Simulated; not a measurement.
# Calculated records

**1T-PtTe2 bilayer (AA) in a perpendicular field**

The cell holds 6 atoms: 4 Te and 2 Pt. Its edges and angles: a = 4.009 Å, b = 4.009 Å, c = 25.975 Å, α = 90.0°, β = 90.0°, γ = 120.0°. Regions: layer 1: 1T-PtTe2, 3 atoms (2 Te and 1 Pt); layer 2: 1T-PtTe2, 3 atoms (2 Te and 1 Pt). Vacuum lies along c.

```xyz
6
Lattice="4.0092 0.0000 0.0000 -2.0046 3.4720 0.0000 0.0000 0.0000 25.9754" Properties=species:S:1:pos:R:3
Te    2.0046    1.1573    9.0000
Pt    0.0000    0.0000   10.4123
Te    0.0000    2.3147   11.7706
Te    2.0046    1.1573   14.2048
Pt    0.0000    0.0000   15.5631
Te    0.0000    2.3147   16.9754
```

* method: plane-wave DFT, PBE-D3(BJ), built-in PAW (and 1 further level or step)
* program: unnamed code
* settings of one run: cutoff 420 eV, 12×12×1 k-mesh, smearing width 0.02585 eV, 2 layers, stack 1T-PtTe2 bilayer (AA), PAW set soft 2
* cost: 6 runs, 5.3 min in all on 4 threads of Intel Xeon at 2.70GHz, shared host (the runs of this entry)
* notes: The program’s warnings: xc potential rough in thin density. The main runs have no spin polarisation; a magnetic state could lie lower and would change these results. Spin-orbit coupling is left out, which matters for the bands of elements this heavy.
* gap without field: none
* work function, upper face: 4.24 eV
* equivalent conductor thickness, atoms held: 10.7 Å

The induced dipole equals that of a perfect conductor 10.66 Å thick, while the outer atoms lie 7.98 Å apart. There is no gap over 0.03 eV, with or without the field.

[Logs are printed without paths, hosts, clocks, repeated set-up lines and the standing remarks that a program may print on its own settings, such as how far it seeks lower states.]

[Hosts, paths, dates, database ids (printed as entryN), source tags and the programs' standing remarks are cut or masked in the printed files.]

[Maps of the electrostatic potential energy from the program leave out the sawtooth potential of an applied field or a dipole correction, so their vacuum need not be flat; planar profiles and work functions include it.]
